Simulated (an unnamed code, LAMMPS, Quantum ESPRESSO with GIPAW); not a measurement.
# Si3Al4Sr2K4O16: from melt to NMR spectrum

Which local units give which NMR lines? A small periodic model is made and every site computed. The system is an aluminosilicate glass of 29 atoms, Si3Al4Sr2K4O16.

### Step 1. A classical quench

A glass has no crystal structure to start from, so one is made by melting and cooling.

3 SiO2, 2 Al2O3, 2 SrO and 2 K2O are placed at random in a cube, melted at 3500 K and cooled at 20 K/ps under a pair potential with partial charges, then annealed from 600 K and put through a short minimisation. The parameters are a working set for making starting structures, not a validated force field for this composition.

glass.data

```
glass

29 atoms
5 atom types

0 7.5654 xlo xhi
0 7.5654 ylo yhi
0 7.5654 zlo zhi

Masses

1 28.085 # Si
2 26.982 # Al
3 87.620 # Sr
4 39.098 # K
5 15.999 # O

Atoms # charge

1 1 2.4000 2.2623 7.1784 2.0165
2 1 2.4000 4.2552 0.3076 2.7429
3 1 2.4000 3.3800 3.8527 1.5154
4 2 1.8000 5.7486 0.6654 3.9521
5 2 1.8000 0.7651 3.6141 7.3259
6 2 1.8000 3.0857 1.0638 5.0082
7 2 1.8000 5.4296 5.5001 6.4956
8 3 1.2000 2.5027 2.6666 0.1312
9 3 1.2000 5.3143 3.7408 4.1088
10 4 0.6000 3.3761 2.5325 3.8191
11 4 0.6000 7.4196 1.3437 3.9473
12 4 0.6000 6.0405 1.0744 0.9169
13 4 0.6000 1.1301 5.9827 6.3479
14 5 -1.2000 0.2142 4.8781 2.7040
15 5 -1.2000 2.0249 3.2794 5.5021
16 5 -1.2000 2.7948 1.5211 1.6833
17 5 -1.2000 4.0983 0.0108 0.9294
18 5 -1.2000 5.9581 6.3997 3.4945
19 5 -1.2000 2.8239 5.7226 0.5777
20 5 -1.2000 6.9182 1.5719 5.7890
21 5 -1.2000 2.7718 6.6534 6.4876
22 5 -1.2000 3.6065 4.8720 3.6553
23 5 -1.2000 0.8383 7.2519 3.7344
24 5 -1.2000 7.3388 3.7953 5.1487
25 5 -1.2000 6.9854 4.9603 0.5379
26 5 -1.2000 0.3134 2.7954 2.8899
27 5 -1.2000 6.9474 6.3896 5.9698
28 5 -1.2000 4.6278 0.6768 6.6501
29 5 -1.2000 4.6620 2.1574 0.1919
```

in.glass

```
units metal
atom_style charge
boundary p p p
read_data glass.data
pair_style hybrid/overlay coul/dsf 0.25 8.0 pedone 5.5
pair_coeff * * coul/dsf
pair_coeff 1 1 pedone 0 1 1 20 # Si-Si
pair_coeff 1 2 pedone 0 1 1 20 # Si-Al
pair_coeff 1 3 pedone 0 1 1 20 # Si-Sr
pair_coeff 1 4 pedone 0 1 1 20 # Si-K
pair_coeff 1 5 pedone 0.340554 2.0067 2.1 1 # Si-O
pair_coeff 2 2 pedone 0 1 1 20 # Al-Al
pair_coeff 2 3 pedone 0 1 1 20 # Al-Sr
pair_coeff 2 4 pedone 0 1 1 20 # Al-K
pair_coeff 2 5 pedone 0.361581 1.900442 2.164818 0.9 # Al-O
pair_coeff 3 3 pedone 0 1 1 20 # Sr-Sr
pair_coeff 3 4 pedone 0 1 1 20 # Sr-K
pair_coeff 3 5 pedone 0.019623 1.886 3.32833 3 # Sr-O
pair_coeff 4 4 pedone 0 1 1 20 # K-K
pair_coeff 4 5 pedone 0.011612 2.062605 3.305308 5 # K-O
pair_coeff 5 5 pedone 0.042395 1.379316 3.618701 22 # O-O
neigh_modify every 1 delay 0 check yes one 4000
minimize 1e-6 1e-6 300 3000
reset_timestep 0
timestep 0.001
velocity all create 3500 221 mom yes rot yes
thermo_style custom step temp pe press vol density
thermo 5000
fix 1 all nvt temp 3500 3500 0.1
run 20000
unfix 1
timestep 0.002
thermo 6666
dump 1 all custom 16000 quench.dump id type xs ys zs
dump_modify 1 sort id
fix 2 all nvt temp 3500 300 0.1
run 80000
unfix 2
undump 1
thermo 2500
fix 3 all npt temp 600 300 0.1 iso 1.0 1.0 1.0
run 15000
unfix 3
fix 4 all box/relax iso 0.0
minimize 1e-10 1e-8 2000 20000
write_dump all custom final.dump id type xs ys zs modify sort id
```

Command:

```
$ lmp -in in.glass -log none -nocite
```

Numbers of over 12 decimals in the logs are rounded to 6 here.

The log of the run:

```text
LAMMPS
  orthogonal box = (0 0 0) to (7.5654 7.5654 7.5654)
  29 atoms
   Step          Temp          E_pair         E_mol          TotEng         Press
         0   0             -148.89657      0             -148.89657      349684.74
       124   0             -339.03483      0             -339.03483     -8359.3477
124 steps with 29 atoms
Minimization stats:
  Stopping criterion = linesearch alpha is zero
  Energy initial, next-to-last, final =
     -148.896567684007  -339.034833985191  -339.034833985191
   Step          Temp          PotEng         Press          Volume        Density
         0   3500          -339.03483      22888.07       433.00777      2.9904466
      5000   3592.5076     -321.48648      50215.469      433.00777      2.9904466
     10000   4096.0544     -327.37951      109632.36      433.00777      2.9904466
     15000   3697.6348     -326.35329      79569.734      433.00777      2.9904466
     20000   3204.5108     -326.87389      7420.1881      433.00777      2.9904466
20000 steps with 29 atoms
   Step          Temp          PotEng         Press          Volume        Density
     20000   3204.5108     -326.87389      7420.1881      433.00777      2.9904466
     26664   2519.2062     -324.16904      54700.749      433.00777      2.9904466
     33330   3410.9679     -328.73438      8005.8996      433.00777      2.9904466
     39996   2523.8876     -331.67078      21355.602      433.00777      2.9904466
     46662   3135.5925     -331.50386      33677.456      433.00777      2.9904466
     53328   2295.6379     -332.42818      37593.212      433.00777      2.9904466
     59994   1995.8691     -334.47115      15616.958      433.00777      2.9904466
     66660   2190.4149     -335.2982       61602.082      433.00777      2.9904466
     73326   1448.6562     -337.39066      11075.355      433.00777      2.9904466
     79992   1202.9849     -337.15126     -2304.5555      433.00777      2.9904466
     86658   765.96094     -338.02566      10515.734      433.00777      2.9904466
     93324   682.6807      -339.14284     -10561.649      433.00777      2.9904466
     99990   296.80377     -340.29973      16932.271      433.00777      2.9904466
    100000   334.23077     -340.3927       8616.5394      433.00777      2.9904466
80000 steps with 29 atoms
   Step          Temp          PotEng         Press          Volume        Density
    100000   334.23077     -340.3927       8616.5394      433.00777      2.9904466
    102500   488.87201     -339.83326     -16889.099      431.1931       3.0030318
    105000   473.56172     -340.17102      27721.657      424.25198      3.0521639
    107500   467.34648     -340.01021      20444.344      429.66059      3.013743
    110000   490.99477     -340.28641     -11986.977      416.65399      3.1078224
    112500   372.95651     -340.55607     -15359.452      416.19277      3.1112664
    115000   368.65741     -340.87059     -15463.35       419.56717      3.0862438
15000 steps with 29 atoms
WARNING: Energy due to 1 extra global DOFs will be included in minimizer energies
   Step          Temp          PotEng         Press          Volume        Density
    115000   368.65741     -340.87059     -15463.35       419.56717      3.0862438
    115279   368.65741     -341.9669       3643.681       409.64611      3.1609884
279 steps with 29 atoms
Minimization stats:
  Stopping criterion = energy tolerance
  Energy initial, next-to-last, final =
     -340.870585702101  -341.966904294584  -341.966904308896
```

### Step 2. Relaxation by DFT

Shieldings move by ppm for hundredths of an ångström, so the atoms must first be relaxed by DFT. Cell and atoms are free.

This step: DFT, PBE, plane waves, PAW, scalar-relativistic, relaxation; PAW set soft_1 (unnamed code).

input.yaml

```yaml
crystal:
  lattice:
    - [7.4268207847, 0.0, 0.0]
    - [0.0, 7.4268207847, 0.0]
    - [0.0, 0.0, 7.4268207847]
  atoms:
    - { symbol: Si, position: [0.248212, 0.715299, 0.043135] }
    - { symbol: Si, position: [0.480529, 0.053818, 0.102915] }
    - { symbol: Si, position: [0.042592, 0.842548, 0.700497] }
    - { symbol: Al, position: [0.760072, 0.105348, 0.812332] }
    - { symbol: Al, position: [0.118144, 0.567927, 0.393594] }
    - { symbol: Al, position: [0.803636, 0.366396, 0.513241] }
    - { symbol: Al, position: [0.479892, 0.456777, 0.249248] }
    - { symbol: Sr, position: [0.964066, 0.063944, 0.276707] }
    - { symbol: Sr, position: [0.794649, 0.565971, 0.998491] }
    - { symbol: K, position: [0.671518, 0.772941, 0.473125] }
    - { symbol: K, position: [0.400809, 0.227776, 0.563153] }
    - { symbol: K, position: [0.486808, 0.756028, 0.697281] }
    - { symbol: K, position: [0.20521, 0.304015, 0.846478] }
    - { symbol: O, position: [0.535217, 0.092057, 0.895674] }
    - { symbol: O, position: [0.165347, 0.719515, 0.842701] }
    - { symbol: O, position: [0.752675, 0.144812, 0.577368] }
    - { symbol: O, position: [0.423971, 0.589776, 0.056196] }
    - { symbol: O, position: [0.641424, 0.952561, 0.191709] }
    - { symbol: O, position: [0.885949, 0.222105, 0.962546] }
    - { symbol: O, position: [0.720678, 0.485913, 0.686747] }
    - { symbol: O, position: [0.351356, 0.563664, 0.41209] }
    - { symbol: O, position: [0.698412, 0.447004, 0.314771] }
    - { symbol: O, position: [0.094346, 0.636352, 0.168345] }
    - { symbol: O, position: [0.302189, 0.916581, 0.102837] }
    - { symbol: O, position: [0.029741, 0.368158, 0.452938] }
    - { symbol: O, position: [0.856703, 0.881065, 0.804052] }
    - { symbol: O, position: [0.152997, 0.011567, 0.652659] }
    - { symbol: O, position: [0.015615, 0.732289, 0.519] }
    - { symbol: O, position: [0.419458, 0.236905, 0.198885] }
  symmetry: { detect: false }
kpoints:
  mp_grid: { grid: [2, 2, 2] }
scf:
  occupations: { method: fermi_dirac, width: 0.05 }
hamiltonian:
  xc: pbe
  pseudopotentials: { kind: paw, paw: { folder: soft_1 } }
output:
  forces: true
  stress: true
relax:
  f_tol: 0.04
  max_steps: 160
  escape_saddle: false
  cell: { stress_tol: 0.4, fix: [] }
```

Command:

```
$ dft run input.yaml --threads 4 --pin off --max-ram 14336MiB --backend cpu --events-out ev --progress --plain --runs-dir out
```

The log of the run:

```text
Engine: dft, aarch64-unknown-linux-gnu
Pseudopotentials: kind: paw
Pseudopotential: Si, paw, valence charge 4, recommended cutoff 420 eV (normal), soft_1/Si.paw
Pseudopotential: Al, paw, valence charge 3, recommended cutoff 420 eV (normal), soft_1/Al.paw
Pseudopotential: Sr, paw, valence charge 10, recommended cutoff 420 eV (normal), soft_1/Sr.paw
Pseudopotential: K, paw, valence charge 9, recommended cutoff 420 eV (normal), soft_1/K.paw
Pseudopotential: O, paw, valence charge 6, recommended cutoff 420 eV (normal), soft_1/O.paw
Functional definition: PBE
  parameter kappa = 0.804
  parameter beta = 0.066725
  exchange = pbe_x(kappa = kappa, mu = beta*pi^2/3)
  correlation = pbe_c(beta = beta)
Crystal: 29 atoms, lattice volume = 409.646 Å³
Basis set: ecut = 420 eV, 8121 PW (Γ), exchange–correlation on 100×100×100 points (8 copies of the dense FFT grid, shifted against one another)
Bands: 117, of which v1, the nominal top of the filled ones, is band 88 counted from 1 (87 counted from 0)
Symmetry: 1 space group operations
k-points: 8
Non-local potential: Si, projectors of the file, l = 0: 2, l = 1: 2, l = 2: 1
Non-local potential: Al, projectors of the file, l = 0: 2, l = 1: 2, l = 2: 1
Non-local potential: Sr, projectors of the file, l = 0: 3, l = 1: 2, l = 2: 2
Non-local potential: K, projectors of the file, l = 0: 3, l = 1: 2, l = 2: 2
Non-local potential: O, projectors of the file, l = 0: 2, l = 1: 2, l = 2: 1
PAW form: soft (Blöchl's): semilocal exchange-correlation on the pseudo side does not see the compensation charge
PAW one-centre angular grid: Si, 110 points (default); XC on 64 Gauss nodes
PAW one-centre angular grid: Al, 110 points (default); XC on 64 Gauss nodes
PAW one-centre angular grid: Sr, 110 points (default); XC on 64 Gauss nodes
PAW one-centre angular grid: K, 110 points (default); XC on 64 Gauss nodes
PAW one-centre angular grid: O, 110 points (default); XC on 64 Gauss nodes
Initial density: superposition of atomic densities (chi_scale 0.1, normalization cell, long waves kept (reshape's long-wave potential 0.22 eV rms))
Initial wavefunctions: pseudopotential atomic-orbital guess
Functional: x = pbe(κ = 0.804, μ = 0.219515), c = pbe(β = 0.066725)
SCF iter   1: F=—  HF=-26422.258195 eV  |F-HF|=—  |Δ(HF+E_count)|=         —  Δρ=7.28e-2  dr2=3.64e1  ethr=3.10e-3  ⟨swp⟩=8.1  Hψ=4950  notcnv=0  defer=103
preconditioner: auto → Resta (q_TF=auto, 2.370 Å⁻¹)  ε∞=3.6  [insulator: Δε(μ)=2.836 eV  Ē_g=14.670 eV  σ=0.050 eV  W_gap=1.00  n_scr=80 (ndim 8)  ℏωp=23.5 eV  f_vac=0.000  D(μ)=0.00/eV (n_scr^D=0)  ε∞_Penn≈3.6]
SCF iter   2: F=—  HF=-26412.664446 eV  |F-HF|=—  |Δ(HF+E_count)|=    9.59e0  Δρ=3.67e-2  dr2=9.48e0  ethr=3.10e-3  ⟨swp⟩=3.2  Hψ=1853  notcnv=0  defer=193
SCF iter   3: F=—  HF=-26409.863302 eV  |F-HF|=—  |Δ(HF+E_count)|=    2.80e0  Δρ=1.99e-2  dr2=2.16e0  ethr=3.10e-3  ⟨swp⟩=4.5  Hψ=1877  notcnv=0  defer=186
SCF iter   4: F=—  HF=-26409.385187 eV  |F-HF|=—  |Δ(HF+E_count)|=   4.78e-1  Δρ=6.86e-3  dr2=1.81e-1  ethr=1.23e-3  ⟨swp⟩=4.5  Hψ=1433  notcnv=0  defer=186
SCF iter   5: F=—  HF=-26409.404169 eV  |F-HF|=—  |Δ(HF+E_count)|=   1.90e-2  Δρ=4.12e-3  dr2=5.88e-2  ethr=1.03e-4  ⟨swp⟩=3.2  Hψ=1672  notcnv=0  defer=187
SCF iter   6: F=—  HF=-26409.398202 eV  |F-HF|=—  |Δ(HF+E_count)|=   5.97e-3  Δρ=1.04e-3  dr2=4.40e-3  ethr=3.34e-5  ⟨swp⟩=2.0  Hψ=1281  notcnv=0  defer=187
SCF iter   7: F=—  HF=-26409.401013 eV  |F-HF|=—  |Δ(HF+E_count)|=   2.81e-3  Δρ=4.46e-4  dr2=7.51e-4  ethr=2.50e-6  ⟨swp⟩=2.0  Hψ=1584  notcnv=0  defer=187
SCF iter   8: F=—  HF=-26409.401356 eV  |F-HF|=—  |Δ(HF+E_count)|=   3.44e-4  Δρ=1.88e-4  dr2=1.22e-4  ethr=4.27e-7  ⟨swp⟩=2.0  Hψ=1405  notcnv=0  defer=187
SCF iter   9: F=—  HF=-26409.401409 eV  |F-HF|=—  |Δ(HF+E_count)|=   5.27e-5  Δρ=4.80e-5  dr2=1.09e-5  ethr=6.93e-8  ⟨swp⟩=2.0  Hψ=1365  notcnv=0  defer=187
[...]
SCF converged after 5 iterations
Free energy (F): -26413.243686 eV
Harris-Foulkes:  -26413.243686 eV  (|F-HF|=1.13e-8)
Internal energy: -26413.243686 eV  (E = F + TS)
E sigma→0 (E₀):  -26413.243686 eV
Fermi energy:    5.711652 eV
--- Per-component energies (eV) ---
  E_band       = -929.171815
  E_kinetic    = 4453.903416
  E_local      = -11269.117563  (includes V_loc(G=0)·N_el)
  E_nonlocal   = 1458.329693
  E_hartree    = 4034.854120
  E_xc         = -2377.254273
  E_vxc        = -2719.258061  (∫ρ·V_xc dr)
  E_paw        = -14531.978723  (= ΣΔE_a)
  E_vpaw       = -922.748531  (= ΣTr[D̂ρ^β])
  E_aug_tail   = 0.012618  (compensation charges beyond the density's cutoff)
  E_ewald      = -8181.992974
  E_smearing   = -0.000000  (= −TS)
  E_closure    = -0.000000  (closes the sum)
  Σ components = -26413.243686   (vs F -26413.243686, Δ=0.00e0)
--- Forces (eV/Å), atoms counted from 1 ---
  atom   1  Si    -0.01386707     0.00294120    -0.02087567
  atom   2  Si    -0.03346998    -0.01680684     0.01647296
  atom   3  Si    -0.01809753    -0.03113737     0.00527234
  atom   4  Al     0.01619865     0.00395987     0.01809731
  atom   5  Al    -0.00867121    -0.01206324    -0.00079884
  atom   6  Al     0.00246446     0.02370507    -0.00539564
  atom   7  Al    -0.02187912    -0.00268349     0.01637872
  atom   8  Sr     0.02444575     0.02340035    -0.01288142
  atom   9  Sr     0.00292921    -0.00754737     0.00321284
  atom  10  K      0.01273319    -0.01916644     0.00171488
  atom  11  K     -0.00559299     0.00883811     0.00209996
  atom  12  K     -0.01098981     0.00960817     0.00716024
  atom  13  K     -0.00674069     0.00074207     0.00613199
  atom  14  O     -0.00897753     0.00172296    -0.02541915
[...]
atom  25  O      0.00981440     0.00224715    -0.00280798
  atom  26  O      0.00120068    -0.00008005    -0.00548676
  atom  27  O      0.01923345     0.01514988    -0.00556320
  atom  28  O     -0.00118536    -0.00032235     0.01388439
  atom  29  O      0.02513251     0.00050259    -0.00750481
  max |Σ_I F_I| component: 2.14e-5 eV/Å
--- Stress (GPa, compression-positive) ---
        0.142702       0.037884       0.014985
        0.037885      -0.043112      -0.000485
        0.014985      -0.000487       0.026125
  P = ⅓ Tr σ = 0.0419 GPa (0.419 kbar)
--- Relaxed structure (25 steps of the walk, 24 accepted, 2 SCFs on fresh bases) ---
  F+E_penalty+E_count = -26413.24368591 eV   max|allowed force component| = 3.347e-2 eV/Å   (the final SCF, on the basis selected at the relaxed cell)
  cell:  # Å, volume = 467.9726 Å³
    - [8.076338, 0.206262, -0.024180]
    - [0.206262, 7.480097, -0.133519]
    - [-0.024180, -0.133519, 7.754273]
  atoms:
    - { symbol: Si, position: [0.247486, 0.708752, 0.061763] }
    - { symbol: Si, position: [0.511619, 0.00944136, 0.068003] }
    - { symbol: Si, position: [0.077403, 0.854534, 0.730861] }
    - { symbol: Al, position: [0.764959, 0.124781, 0.802832] }
    - { symbol: Al, position: [0.118076, 0.560311, 0.402155] }
    - { symbol: Al, position: [0.776923, 0.410483, 0.529178] }
    - { symbol: Al, position: [0.467104, 0.427544, 0.245754] }
    - { symbol: Sr, position: [0.839938, 0.171091, 0.229724] }
    - { symbol: Sr, position: [0.806799, 0.620214, 0.972987] }
    - { symbol: K, position: [0.753926, 0.818617, 0.473271] }
    - { symbol: K, position: [0.399289, 0.144664, 0.526785] }
    - { symbol: K, position: [0.427412, 0.683001, 0.679721] }
    - { symbol: K, position: [0.188404, 0.281012, 0.910136] }
    - { symbol: O, position: [0.561834, 0.052791, 0.868648] }
    - { symbol: O, position: [0.147860, 0.695265, 0.873456] }
    - { symbol: O, position: [0.739321, 0.184178, 0.582046] }
    - { symbol: O, position: [0.397818, 0.551924, 0.061455] }
    - { symbol: O, position: [0.667342, 0.900360, 0.157274] }
    - { symbol: O, position: [0.852282, 0.277154, 0.952140] }
    - { symbol: O, position: [0.722174, 0.567865, 0.688025] }
    - { symbol: O, position: [0.324777, 0.476273, 0.413786] }
    - { symbol: O, position: [0.668924, 0.453643, 0.323047] }
    - { symbol: O, position: [0.099852, 0.671324, 0.197311] }
    - { symbol: O, position: [0.332907, 0.903533, 0.081412] }
    - { symbol: O, position: [-0.021599, 0.392796, 0.427874] }
    - { symbol: O, position: [0.891028, 0.916038, 0.802565] }
    - { symbol: O, position: [0.205306, 0.00613484, 0.718807] }
    - { symbol: O, position: [0.067255, 0.737880, 0.549586] }
    - { symbol: O, position: [0.465796, 0.197507, 0.178112] }
```

Wall time 3.3 min (4 threads of Arm Neoverse V1, shared host); peak memory 1.5 GiB.

The steps of the relaxation (22 of 27):

```tsv
step	energy less that of the first step (eV)	largest force component (eV/Å)	pressure (GPa)	volume (Å³)
1	0.0000	4.9192	9.65	409.65
2	-2.5071	1.1567	5.70	417.72
3	-3.2484	0.5469	0.84	435.84
5	-3.5364	0.2413	-0.39	447.10
6	-3.5729	0.2229	-0.29	447.98
7	-3.5919	0.1329	0.01	447.62
8	-3.6095	0.1479	-0.02	453.52
10	-3.6307	0.0946	0.02	453.35
11	-3.6297	0.1240	0.24	450.96
12	-3.6364	0.0400	0.05	452.75
13*	-3.7860	0.0392	0.59	452.75
15	-3.7900	0.1119	-0.12	460.37
16	-3.7891	0.1381	0.06	462.90
17	-3.7958	0.0774	0.01	462.67
18	-3.7996	0.1141	0.04	462.18
20	-3.8056	0.0801	-0.08	465.08
21	-3.8074	0.0801	-0.04	465.54
22	-3.8102	0.0614	0.02	465.61
23	-3.8087	0.0907	-0.08	467.07
25	-3.8096	0.0400	0.02	467.56
26	-3.8098	0.0336	0.00	467.97
27*	-3.8434	0.0335	0.04	467.97
```

Relaxation steps marked * repeat the geometry before them on a plane-wave basis chosen anew for their cell, so energy and pressure can jump there. Other such steps can lie between the rows shown. Relaxation step 11 was tried and not accepted.

```tsv
cell as run	before	after	change
a (Å)	7.427	8.079	+8.8 %
b (Å)	7.427	7.484	+0.8 %
c (Å)	7.427	7.755	+4.4 %
α (°)	90.00	92.01	+2.2 %
β (°)	90.00	90.38	+0.4 %
γ (°)	90.00	86.95	-3.4 %
volume (Å³/atom)	14.13	16.14	+14.2 %
```

The atoms that moved most (Å, as changes of fractional coordinates times the final cell):

```tsv
atom	dx	dy	dz	length
Sr8	-0.979	0.782	-0.376	1.308
K10	0.675	0.359	-0.007	0.764
K12	-0.494	-0.556	-0.125	0.755
O21	-0.233	-0.659	0.025	0.700
K11	-0.029	-0.617	-0.271	0.675
O27	0.420	-0.039	0.512	0.663
O20	0.029	0.613	-0.001	0.614
K13	-0.142	-0.184	0.497	0.549
```

The relaxed structure:

```xyz
29
Lattice="8.0763 0.2063 -0.0242 0.2063 7.4801 -0.1335 -0.0242 -0.1335 7.7543" Properties=species:S:1:pos:R:3 pbc="T T T"
Si    2.1435    5.3443    0.3783
Si    4.1323    0.1671    0.5137
Si    0.7837    6.3104    5.5513
Al    6.1844    0.9840    6.1902
Al    1.0595    4.1618    3.0408
Al    6.3466    3.1600    4.0298
Al    3.8547    3.2616    1.8373
Sr    6.8134    1.4224    1.7382
Sr    6.6204    4.6758    7.4425
K     6.2464    6.2156    3.5423
K     3.2419    1.0941    4.0559
K     3.5764    5.1063    5.1692
K     1.5576    2.0193    7.0154
O     4.5274    0.3948    6.7151
O     1.3165    5.1145    6.6766
O     5.9949    1.4524    4.4709
O     3.3253    4.2023    0.3932
O     5.5716    6.8514    1.0832
O     6.9175    2.1218    7.3255
O     5.9330    4.3048    5.2418
O     2.7112    3.5743    3.1372
O     5.4882    3.4881    2.4283
O     0.9401    5.0158    1.4380
O     2.8731    6.8163    0.5026
O    -0.1038    2.8766    3.2659
O     7.3658    6.9287    6.0795
O     1.6420   -0.0077    5.5680
O     0.6821    5.4599    4.1615
O     3.7984    1.5497    1.3435
```

(Continued in part 2 of 3.)

[Banner, clock, file and message-heading lines were taken out of the pw.x and gipaw.x logs.]

[Logs are printed without paths, hosts, clocks, repeated set-up lines and the standing remarks that a program may print on its own settings, such as how far it seeks lower states.]

[Hosts, paths, dates, database ids (printed as entryN), source tags and the programs' standing remarks are cut or masked in the printed files.]

[Where a shifted k mesh is named, it is that of the shielding runs; field gradients and relaxations by the unnamed code can have run on the unshifted mesh.]

[This study's Quantum ESPRESSO runs used a patched development version (8.0dev).]
